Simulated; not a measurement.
**CH3 on Ti(0001), fcc start, 2x2 cell: work function, bands and core levels**

Aim: how the adsorbate changes the work function, the valence spectrum and the core levels in CH3 on Ti(0001), fcc start, 2x2 cell.

Main program and level: unnamed code; DFT, PBE, plane-wave PAW, default files, scalar-relativistic.

This is a report of a sequence of runs, with most program output left out.

## (1) Set-up

The cell holds 4 atoms: 4 Ti. Its edges and angles: a = 2.940 Å, b = 2.940 Å, c = 21.975 Å, α = 90.0°, β = 90.0°, γ = 60.0°. It derives from Ti. Vacuum lies along c.

## (2) The clean face

The clean face is the reference for what the added atoms change.

Input file input.yaml:

```yaml
crystal:
  lattice:
    - [2.94, 0.0, 0.0]
    - [1.47, 2.5461146871, 0.0]
    - [0.0, 0.0, 21.975]
  atoms:
    - { symbol: Ti, position: [0.0, 0.0, 0.658703072] }
    - { symbol: Ti, position: [0.666666667, 0.666666667, 0.552901024] }
    - { symbol: Ti, position: [0.0, 0.0, 0.447098976] }
    - { symbol: Ti, position: [0.666666667, 0.666666667, 0.341296928] }
kpoints:
  mp_grid: { grid: [18, 18, 1] }
scf:
  occupations: { method: fermi_dirac, width: 0.05 }
  n_extra_bands: 12
hamiltonian:
  xc: pbe
  pseudopotentials: { kind: paw }
output:
  forces: true
  write_potential: true
  volumetric_format: []
  dos:
    projected: true
    de: 0.05
    e_range: [-30, 12]
    method: { smearing: { sigma: 0.1, scheme: gaussian } }
efield:
  axis: 3
  dipole_correction: true
relax:
  f_tol: 0.03
  max_steps: 50
  constraints: [{ sites: [2, 3] }]
```

The run is started by

```sh
$ dft run input.yaml --threads 8 --pin off --max-ram 20480MiB --backend cpu --events-out ev --progress --plain --runs-dir out
```

The job ended after 13 s (8 threads of Arm Neoverse V1, shared host; peak memory 0.71 GiB).

The steps of the relaxation:

```
step  energy less that of the first step (eV)  largest force component (eV/Å)
   1                                   0.0000                          0.7012
   2                                  -0.0381                          0.4815
   3                                  -0.0563                          0.0084
   4                                  -0.0564                          0.0066
   5                                  -0.0564                          0.0051
```

The run keeps the 6 symmetry operations that it works with, so distortions that break them were not tested.

The atoms that moved most (Å):

```
atom     dx     dy      dz  length
 Ti2  0.000  0.000   0.088   0.088
 Ti1  0.000  0.000  -0.076   0.076
```

The relaxed structure:

```xyz
4
Lattice="2.9400 0.0000 0.0000 1.4700 2.5461 0.0000 0.0000 0.0000 21.9750" Properties=species:S:1:pos:R:3
Ti    0.0000    0.0000   14.3992
Ti    2.9400    1.6974   12.2376
Ti    0.0000    0.0000    9.8250
Ti    2.9400    1.6974    7.5000
```

This step gave:

```yaml
free_energy: -9996.7993 eV
energy_at_zero_smearing: -9996.7661 eV
smearing_term_ts: 0.06625 eV
fermi_energy: 3.239 eV
symmetry_operations: 6
zero_of_energy: Fermi level
share_of_occupied_states_in_no_projected_shell: 0.0327 of the occupied states in the window
dos_at_the_fermi_level: 8.185 states/eV/cell
work_function_upper_face: 4.405 eV
work_function_lower_face: 4.484 eV
```

The DOS has structure finer than the step of the table below, so its rows give means over 0.5 eV, whole bins alone (the curve runs from -7.47 to 1.93 eV). Peaks (eV: height): total -1.68: 5.19, -0.78: 9.94, 0.82: 11.3; Ti 3d -1.68: 4.40, -0.78: 8.59, 0.82: 10.4, 1.23: 8.98; Ti 4s -4.28: 0.864, -3.08: 1.14, -2.58: 1.54, -2.27: 1.28; Ti 4p* -0.78: 0.538, 0.33: 0.686, 1.12: 0.568, 1.43: 0.414.

* holds the states left over by the projection beside any projected weight of its own. DOS against E, zero at the Fermi level; means over each step; values in states/eV/cell:

```
E (eV)   total    Ti 3d   Ti 4s   Ti 4p*
  -6.5       0        0       0        0
  -6.0  0.0242   5.5e-5  0.0239   2.5e-4
  -5.5   0.247  0.00113   0.242  0.00348
  -5.0   0.341  0.00626   0.328  0.00722
  -4.5   0.595   0.0243   0.556   0.0153
  -4.0   0.679   0.0523   0.607   0.0202
  -3.5   0.988    0.162   0.796   0.0302
  -3.0    1.42    0.414   0.961   0.0429
  -2.5    3.01     1.70    1.23   0.0745
  -2.0    4.67     3.54    1.01    0.127
  -1.5    4.37     3.83   0.401    0.140
  -1.0    6.42     5.78   0.355    0.291
  -0.5    5.68     4.89   0.485    0.304
   0.0    7.60     6.52   0.541    0.546
   0.5    8.76     7.83   0.351    0.578
   1.0    9.71     8.84   0.348    0.517
   1.5    5.17     4.70   0.167    0.305
```

Maxima picked by a test of local sharpness, so broad peaks and shoulders can be missing; peaks within 0.45 eV of a curve's cut are left out. Valence peaks, by row:

```
photon energy (eV)  binding energy (eV)  height (% of the maximum within 13 eV)  main shell  its share (%)
              21.2                 0.85                                     100       Ti 3d          99.68
              40.8                 0.85                                     100       Ti 3d          99.69
               900                  0.8                                     100       Ti 3d          91.15
              1487                 1.95                                    81.3       Ti 3d          64.49
              1487                  0.8                                     100       Ti 3d          82.65
              9252                 2.45                                     100       Ti 4s          96.67
              9252                 0.65                                   50.18       Ti 4s          81.89
```

The planar mean, electrostatic potential oscillates, so the rows of the table below give means over windows of 1 Å about each position, cut where the curve ends. Its maxima inside the range that stand out by 2 % of the span (Å: eV): 8.6: -0.321, 11.0: -0.0502, 13.3: -1.41. Its minima: 7.5: -12.9, 9.8: -12.7, 12.2: -12.6, 14.4: -12.8.

From the Fermi level. Planar mean, electrostatic potential against z; means over each step:

z (Å), planar mean, electrostatic potential (eV) and a bar from the least value:
```
        0        4.5 ##############################
        1        4.5 ##############################
        2        4.5 ##############################
        3        4.5 ##############################
        4        4.5 ##############################
        5        4.2 #############################
        6        2.2 #########################
        7       -8.1 #####
        8       -7.7 ######
        9       -4.0 #############
       10      -10.7 
       11       -1.8 ##################
       12      -10.2 #
       13       -5.1 ###########
       14       -9.0 ###
       15       -6.9 ########
       16        2.6 ##########################
       17        4.2 #############################
       18        4.4 ##############################
       19        4.4 ##############################
       20        4.4 ##############################
       21        4.4 ##############################
```

Recipe: projected DOS times atomic cross section and asymmetry factor (unpolarised light, 45° from the beam), occupied states only, Fermi edge at 77 K, a Lorentzian width of 0.2 eV growing by 0 eV per eV of binding energy, and a resolution of 0.6 eV. Each atom is damped by exp[−depth/(λ cos θ)], θ = 75° from the normal, λ from the universal curve. Curves are cut 10 eV under the photon energy, above any shell that the free atom's threshold puts out of reach, or at the lower edge of the window: 7.5 eV at 21.2 eV, 7.5 eV at 40.8 eV, 7.5 eV at 900 eV, 7.5 eV at 1486.7 eV and 7.5 eV at 9251.7 eV. Matrix elements of the solid and inelastic losses aren't modelled, nor non-dipole terms, which matter above 3 keV.

Share of each shell in the spectrum's area (%), by photon energy:

```
 shell  21.2 eV  40.8 eV  900 eV  1486.7 eV  9251.7 eV
 Ti 4s      0.8      0.8    21.4       38.3       94.0
Ti 4p*      0.1      0.0     1.3        1.8        1.1
 Ti 3d     99.1     99.2    77.3       60.0        4.9
```

At the Fermi level the DOS is 8.18 states/eV a cell, and on the broadened curves Ti 3d holds 85 % of the total there.

## (3) Relaxing the atoms

System of this step: Ti16H3C. The cell holds 20 atoms: 3 H, 1 C and 16 Ti. Cell: a = 5.880 Å, b = 5.880 Å, c = 23.585 Å, α = 90.0°, β = 90.0°, γ = 60.0°. It derives from Ti. How the cell was made: adsorbate; added: CH3; site: fcc; coverage 0.25 monolayer; cell: 2x2; on one face. Regions: ad, 4 atoms (3 H and 1 C); L1, 4 atoms (4 Ti); L2, 4 atoms (4 Ti); L3, 4 atoms (4 Ti); rest, 4 atoms (4 Ti). Vacuum lies along c.

The cut or typed positions aren't at rest, and spectra shift with geometry, so the relaxation comes first. 8 atoms are held to stand for the bulk. A dipole correction cancels the field between unlike faces.

Input file input.yaml:

```yaml
crystal:
  lattice:
    - [5.88, 0.0, 0.0]
    - [2.94, 5.0922293743, 0.0]
    - [0.0, 0.0, 23.585]
  atoms:
    - { symbol: H, position: [0.341963011, 0.166666667, 0.682001272] }
    - { symbol: H, position: [0.994276965, 0.341442769, 0.682001272] }
    - { symbol: H, position: [0.170324224, 0.991890565, 0.682001272] }
    - { symbol: C, position: [0.16769604, 0.166666667, 0.666737333] }
    - { symbol: Ti, position: [0.0, 0.0, 0.613737545] }
    - { symbol: Ti, position: [0.5, 0.0, 0.613737545] }
    - { symbol: Ti, position: [0.0, 0.5, 0.613737545] }
    - { symbol: Ti, position: [0.5, 0.5, 0.613737545] }
    - { symbol: Ti, position: [0.833333333, 0.333333333, 0.515157939] }
    - { symbol: Ti, position: [0.333333333, 0.333333333, 0.515157939] }
    - { symbol: Ti, position: [0.833333333, 0.833333333, 0.515157939] }
    - { symbol: Ti, position: [0.333333333, 0.833333333, 0.515157939] }
    - { symbol: Ti, position: [0.0, 0.0, 0.416578334] }
    - { symbol: Ti, position: [0.5, 0.0, 0.416578334] }
    - { symbol: Ti, position: [0.0, 0.5, 0.416578334] }
    - { symbol: Ti, position: [0.5, 0.5, 0.416578334] }
    - { symbol: Ti, position: [0.833333333, 0.333333333, 0.317998728] }
    - { symbol: Ti, position: [0.333333333, 0.333333333, 0.317998728] }
    - { symbol: Ti, position: [0.833333333, 0.833333333, 0.317998728] }
    - { symbol: Ti, position: [0.333333333, 0.833333333, 0.317998728] }
kpoints:
  mp_grid: { grid: [6, 6, 1] }
scf:
  occupations: { method: fermi_dirac, width: 0.05 }
  n_extra_bands: 16
hamiltonian:
  xc: pbe
  pseudopotentials: { kind: paw }
output:
  forces: true
  write_potential: true
  volumetric_format: []
efield:
  axis: 3
  dipole_correction: true
relax:
  f_tol: 0.03
  max_steps: 45
  constraints: [{ sites: [12, 13, 14, 15, 16, 17, 18, 19] }]
```

Elapsed: 3.9 min, on 8 threads; peak memory 3.5 GiB.

Relaxation path:

```
step  energy less that of the first step (eV)  largest force component (eV/Å)
   1                                   0.0000                          1.5192
   2                                  -0.6992                          0.6373
   3                                  -1.0084                          0.7521
   4                                  -1.1145                          0.2515
   5                                  -1.1596                          0.1565
   6                                  -1.1726                          0.0687
   7                                  -1.1714                          0.0782
   8                                  -1.1735                          0.0134
```

Relaxation step 7 was tried and not accepted.

The atoms that moved most (Å):

```
atom      dx      dy      dz  length
  H3  -0.368   0.361   0.504   0.721
  H1  -0.140  -0.485   0.502   0.712
  H2   0.477   0.119   0.504   0.704
  C4  -0.004  -0.001   0.385   0.385
 Ti8   0.001  -0.002  -0.126   0.126
Ti10  -0.022  -0.015   0.087   0.091
 Ti9   0.024  -0.014   0.086   0.091
Ti12   0.000   0.025   0.087   0.090
```

Numbers from this step:

- free energy: -40287.3183 eV
- energy at zero smearing: -40287.1782 eV
- smearing term TS: 0.2803 eV
- Fermi energy: 3.151 eV
- symmetry operations: 1
- work function, upper face: 3.646 eV
- work function, lower face: 4.471 eV

The relaxation ends 59 meV an atom lower, with a largest force component of 0.013 eV/Å on the free atoms. Between step 2 and this run (20 atoms) the value for the work function, upper face moves from 4.41 eV to 3.65 eV (-17 %).

## (4) Bands by layer

The main run: bands along the zone's path, each state's share in the top and middle regions, the DOS and the planar potential. The cell holds 4 small cells, so the bands are unfolded.

Input file input.yaml:

```yaml
crystal:
  lattice:
    - [5.88, 0.0, 0.0]
    - [2.94, 5.0922293743, 0.0]
    - [0.0, 0.0, 23.585]
  atoms:
    - { symbol: H, position: [0.3657608283, 0.0714099789, 0.7032881152] }
    - { symbol: H, position: [1.0637891173, 0.3648304675, 0.7033600787] }
    - { symbol: H, position: [0.0723553405, 1.0628270517, 0.7033793902] }
    - { symbol: C, position: [0.1671467645, 0.166397303, 0.6830657761] }
    - { symbol: Ti, position: [-0.0019778204, -0.0024852849, 0.6131121878] }
    - { symbol: Ti, position: [0.5047714119, -0.0025010278, 0.613105572] }
    - { symbol: Ti, position: [-0.0021767134, 0.504191237, 0.6131018571] }
    - { symbol: Ti, position: [0.5004116467, 0.4996245746, 0.6084099524] }
    - { symbol: Ti, position: [0.838763448, 0.3305379791, 0.5188226664] }
    - { symbol: Ti, position: [0.3310655934, 0.3304034987, 0.5188506422] }
    - { symbol: Ti, position: [0.8335900488, 0.8330352233, 0.5185446648] }
    - { symbol: Ti, position: [0.3308535656, 0.8381834615, 0.5188492538] }
    - { symbol: Ti, position: [0.0, 0.0, 0.416578334] }
    - { symbol: Ti, position: [0.5, 0.0, 0.416578334] }
    - { symbol: Ti, position: [0.0, 0.5, 0.416578334] }
    - { symbol: Ti, position: [0.5, 0.5, 0.416578334] }
    - { symbol: Ti, position: [0.833333333, 0.333333333, 0.317998728] }
    - { symbol: Ti, position: [0.333333333, 0.333333333, 0.317998728] }
    - { symbol: Ti, position: [0.833333333, 0.833333333, 0.317998728] }
    - { symbol: Ti, position: [0.333333333, 0.833333333, 0.317998728] }
kpoints:
  mp_grid: { grid: [6, 6, 1] }
scf:
  occupations: { method: fermi_dirac, width: 0.05 }
  n_extra_bands: 20
hamiltonian:
  xc: pbe
  pseudopotentials: { kind: paw }
output:
  forces: true
  write_potential: true
  volumetric_format: []
  dos:
    projected:
      site_lists:
        adsorbate: [0, 1, 2, 3]
        layer_1: [4, 5, 6, 7]
        layer_2: [8, 9, 10, 11]
        layer_3: [12, 13, 14, 15]
        other_layers: [16, 17, 18, 19]
    de: 0.05
    e_range: [-30, 12]
    method: { smearing: { sigma: 0.15, scheme: gaussian } }
  eigenstates:
    kpoints:
      - [0.33333333, -0.33333333, 0.0]
      - [0.25, -0.375, 0.0]
      - [0.16666667, -0.41666667, 0.0]
      - [0.08333333, -0.45833333, 0.0]
      - [0.0, 0.5, 0.0]
      - [-0.08333333, 0.45833333, 0.0]
      # [... 29 more points ...]
      - [0.25, 0.5, 0.0]
      - [0.29166667, -0.41666667, 0.0]
    e_range: [-8.0, 4.0]
    unfold:
      supercell_matrix: [[2, 0, 0], [0, 2, 0], [0, 0, 1]]
      layers:
        axis: 3
        edges: [0.148399, 0.436262, 0.436362, 0.563529, 0.563629, 0.872978]
efield:
  axis: 3
  dipole_correction: true
```

Wall time 2.4 min (8 threads); peak memory 5.2 GiB; 19 min of CPU time.

Numbers from this step:

```yaml
fermi_energy: 3.159 eV
share_of_occupied_states_in_no_projected_shell: 0.0306 of the occupied states in the window
dos_at_the_fermi_level: 32.33 states/eV/cell
```

A(k,E), total over k along the path and E. Zero: Fermi level.

Ten even steps from '_' (0.0 eV⁻¹) to '@' (12.3 eV⁻¹), each cell a mean:
```
______::--::::::::--##@@@@@@%%++------====----::----::..____
::::--::::::::::::==++++++++++==--::::::::....::::::--==--::
**++==--::....::------::::::--------::::::::......::--==++**
::::------::------::..........::----::....________....::::::
--------======::..______________..::::--::::::::::::::------
++==----::::..______________________....::::::::::::::--==++
--==--::........____________________..............::--==----
____..::..__......______________..........::::--------..____
________....____......________..__..____..::----::::________
__________....____..__......__....____......________________
__________..__..______........______..__..__________________
____________..__..____________________..____________________
______________..____________________..______________________
______________....______________....________________________
________________..__....__....______________________________
__________________..__________..____________________________
____________________....__....______________________________
____________________________________________________________
____________________________________________________________
____________________________________________________________
____________________________________________________________
____________________________________________________________
```
Columns: k along the path (Å⁻¹) from 0 to 3.37; rows upwards: E (eV) from -7.7 to 0.981.

A(k,E), top over k along the path and E. Zero: Fermi level.

Values in eV⁻¹, 12 rows by 16 columns, each cell a mean:
```
0.56 0.88 0.95 0.72 0.90 1.99 2.54 2.46 1.55 0.99 1.06 0.80 0.74 0.96 1.03 0.57
1.77 1.35 0.89 0.88 1.16 0.99 0.85 0.89 1.07 1.01 0.78 0.65 0.58 0.69 1.16 1.75
0.85 1.04 1.35 1.09 0.53 0.23 0.17 0.18 0.32 0.71 0.84 0.65 0.60 0.63 0.76 0.81
1.03 0.80 0.45 0.43 0.25 0.09 0.08 0.08 0.12 0.35 0.51 0.65 0.65 0.79 0.99 1.06
0.12 0.26 0.43 0.28 0.36 0.31 0.18 0.24 0.36 0.35 0.40 0.63 0.74 0.61 0.31 0.12
0.08 0.09 0.19 0.28 0.18 0.28 0.36 0.32 0.24 0.20 0.30 0.25 0.20 0.15 0.08 0.07
0.09 0.10 0.12 0.19 0.21 0.18 0.19 0.19 0.18 0.24 0.23 0.15 0.13 0.14 0.12 0.09
0.15 0.13 0.16 0.28 0.43 0.39 0.22 0.29 0.42 0.39 0.18 0.09 0.07 0.08 0.12 0.15
0.02 0.02 0.02 0.02 0.13 0.26 0.37 0.32 0.23 0.04 0.04 0.04 0.05 0.04 0.03 0.02
0.03 0.03 0.03 0.03 0.03 0.09 0.21 0.17 0.04 0.03 0.03 0.04 0.04 0.04 0.03 0.03
0.61 0.60 0.57 0.51 0.44 0.38 0.34 0.35 0.40 0.47 0.54 0.61 0.64 0.63 0.62 0.61
0.10 0.09 0.09 0.09 0.07 0.05 0.04 0.05 0.06 0.08 0.09 0.08 0.07 0.08 0.09 0.10
```
Columns: k along the path (Å⁻¹) from 0 to 3.37; rows upwards: E (eV) from -7.7 to 0.981.

A(k,E), middle over k along the path and E. Zero: Fermi level.

Values in eV⁻¹, 12 rows by 16 columns, each cell a mean:
```
0.23 0.44 0.93 1.03 1.00 1.89 2.68 2.48 1.45 1.16 1.44 1.12 0.94 0.93 0.54 0.24
1.08 1.07 0.75 0.63 0.92 0.89 0.56 0.68 0.97 0.76 0.48 0.39 0.36 0.56 1.03 1.08
1.51 1.29 1.32 1.11 0.64 0.20 0.10 0.12 0.36 0.80 0.95 0.96 0.99 1.02 1.12 1.46
1.78 1.49 0.81 0.65 0.30 0.07 0.05 0.05 0.11 0.45 0.63 0.59 0.47 0.65 1.51 1.81
0.11 0.42 0.63 0.34 0.41 0.39 0.20 0.28 0.44 0.38 0.51 1.01 1.41 1.29 0.50 0.12
0.03 0.04 0.38 0.38 0.18 0.24 0.39 0.32 0.20 0.24 0.50 0.44 0.16 0.09 0.05 0.03
0.02 0.02 0.06 0.39 0.30 0.29 0.25 0.27 0.30 0.33 0.34 0.04 0.03 0.03 0.02 0.02
0.01 0.01 0.02 0.14 0.35 0.14 0.16 0.15 0.16 0.41 0.04 0.02 0.01 0.01 0.01 0.01
0.01 0.01 0.01 0.02 0.25 0.44 0.19 0.26 0.49 0.05 0.01 0.01 0.01 0.01 0.01 0.01
0.00 0.00 0.01 0.01 0.02 0.17 0.49 0.39 0.05 0.01 0.01 0.01 0.01 0.01 0.00 0.00
0.00 0.00 0.01 0.01 0.01 0.02 0.03 0.02 0.01 0.01 0.01 0.01 0.01 0.00 0.00 0.00
0.00 0.00 0.00 0.00 0.01 0.01 0.01 0.01 0.01 0.00 0.00 0.00 0.00 0.00 0.00 0.00
```
Columns: k along the path (Å⁻¹) from 0 to 3.37; rows upwards: E (eV) from -7.7 to 0.981.

A(k,E), bottom over k along the path and E. Zero: Fermi level.

Values in eV⁻¹, 12 rows by 16 columns, each cell a mean:
```
0.85 1.28 1.48 1.42 1.72 3.50 4.71 4.42 2.62 1.68 1.83 1.64 1.37 1.79 1.80 0.89
2.75 2.26 1.37 1.45 2.21 2.01 1.56 1.71 2.19 1.83 1.36 0.95 0.72 0.99 1.73 2.71
1.99 2.10 2.81 2.10 0.90 0.27 0.18 0.19 0.46 1.28 1.48 1.12 0.99 1.12 1.50 1.91
1.86 1.54 0.71 0.68 0.32 0.08 0.06 0.07 0.11 0.49 0.89 1.16 1.13 1.44 2.02 1.94
0.12 0.39 0.81 0.45 0.58 0.37 0.18 0.25 0.50 0.59 0.69 1.33 1.74 1.36 0.44 0.12
0.04 0.05 0.34 0.59 0.34 0.57 0.67 0.63 0.46 0.40 0.65 0.39 0.15 0.10 0.05 0.04
0.02 0.02 0.05 0.40 0.47 0.37 0.34 0.35 0.41 0.48 0.31 0.04 0.04 0.03 0.02 0.02
0.01 0.01 0.02 0.10 0.47 0.45 0.29 0.36 0.46 0.38 0.04 0.02 0.02 0.02 0.01 0.01
0.01 0.01 0.01 0.02 0.19 0.41 0.47 0.43 0.39 0.05 0.01 0.01 0.01 0.01 0.01 0.01
0.01 0.01 0.01 0.01 0.02 0.14 0.38 0.30 0.05 0.01 0.01 0.01 0.01 0.01 0.01 0.01
0.01 0.01 0.01 0.01 0.01 0.02 0.03 0.02 0.01 0.01 0.01 0.01 0.01 0.01 0.01 0.01
0.00 0.00 0.00 0.01 0.01 0.01 0.01 0.01 0.01 0.01 0.00 0.00 0.00 0.00 0.00 0.00
```
Columns: k along the path (Å⁻¹) from 0 to 3.37; rows upwards: E (eV) from -7.7 to 0.981.

(Continued in part 2 of 3.)

[Logs are printed without paths, hosts, clocks, repeated set-up lines and the standing remarks that a program may print on its own settings, such as how far it seeks lower states.]

[Hosts, paths, dates, database ids (printed as entryN), source tags and the programs' standing remarks are cut or masked in the printed files.]

[Maps of the electrostatic potential energy from the program leave out the sawtooth potential of an applied field or a dipole correction, so their vacuum need not be flat; work functions include it.]
